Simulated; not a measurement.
## 1T-PtSSe bilayer, like faces together: gap against applied field, fitted and tested on a withheld row

System: 1T-PtSSe bilayer, like faces together, 2 Se, 2 Pt and 2 S in the cell. Cell as run: a = 3.629, b = 3.629, c = 25.695 Å, angles 90.0, 90.0, 120.0°, 6 atoms. From the study “1T-PtSSe bilayer (like faces together) in a perpendicular field”.

Method: plane-wave DFT, PBE-D3(BJ), built-in PAW; response to a field along the normal, atoms held. The program's warnings: xc potential rough in thin density. Semilocal functionals give gaps that are too small, and excitons are not included. Spin-orbit coupling is left out, which matters for the bands of elements this heavy.

The smaller of the gaps on the path and on the k-mesh, counted as 0 under 0.03 eV.

Computed values, one withheld:

| applied field (V/Å) | gap (eV) |
| --- | --- |
| -0.25 | 0.6092 |
| -0.03 | 0.6239 |
| 0 | 0.6253 |
| 0.03 | 0.6266 |
| 0.15 | ? |
| 0.25 | 0.6313 |

**Question.** What gap should the row at applied field = 0.15 V/Å hold? Fit a suitable law to the other rows.

**Law.** A field shifts band edges to first order where they sit on different layers and to second order through mixing, so the gap is fitted as a parabola in the field. In symbols, E_g = c0 + c1 F + c2 F², with gap in eV.

**Fit.** Least squares on 5 rows gives c0 = 0.625315, c1 = 0.044211 and c2 = -0.081042.

| applied field (V/Å) | computed | fit | computed − fit |
| --- | --- | --- | --- |
| -0.25 | 0.6092 | 0.60920 | 0.00000 |
| -0.03 | 0.6239 | 0.62392 | -0.00002 |
| 0 | 0.6253 | 0.62531 | -0.00001 |
| 0.03 | 0.6266 | 0.62657 | 0.00003 |
| 0.25 | 0.6313 | 0.63130 | 0.00000 |

The linear term is 0.0442 eV per V/Å and the quadratic one -0.081 eV per (V/Å)².

**Prediction.** At applied field = 0.15 V/Å the law predicts 0.63012 eV. The computed value is 0.6302 eV, 0.00008 above the prediction (under 0.1 % of it). The row lies between fitted rows, so this is an interpolation. The miss is 4.5 times the rms residual of the fit, 0.00002.

Measured cost of this study's runs, whether or not they are used above (PBE-D3(BJ), PtSeS, 6 atoms, k-mesh 18×18×1, cutoff 420 eV), all on 4 threads of Intel Xeon Platinum 8175M at 2.50GHz (Skylake/Cascade Lake), shared host:

| run | runs | wall time |
| --- | --- | --- |
| SCF, bands and DOS | 2 | 42 to 45 s each |
| SCF and bands | 4 | 23 to 25 s each |

[Hosts, paths, dates, database ids (printed as entryN), source tags and the programs' standing remarks are cut or masked in the printed files.]

[Maps of the electrostatic potential energy from the program leave out the sawtooth potential of an applied field or a dipole correction, so their vacuum need not be flat; planar profiles and work functions include it.]
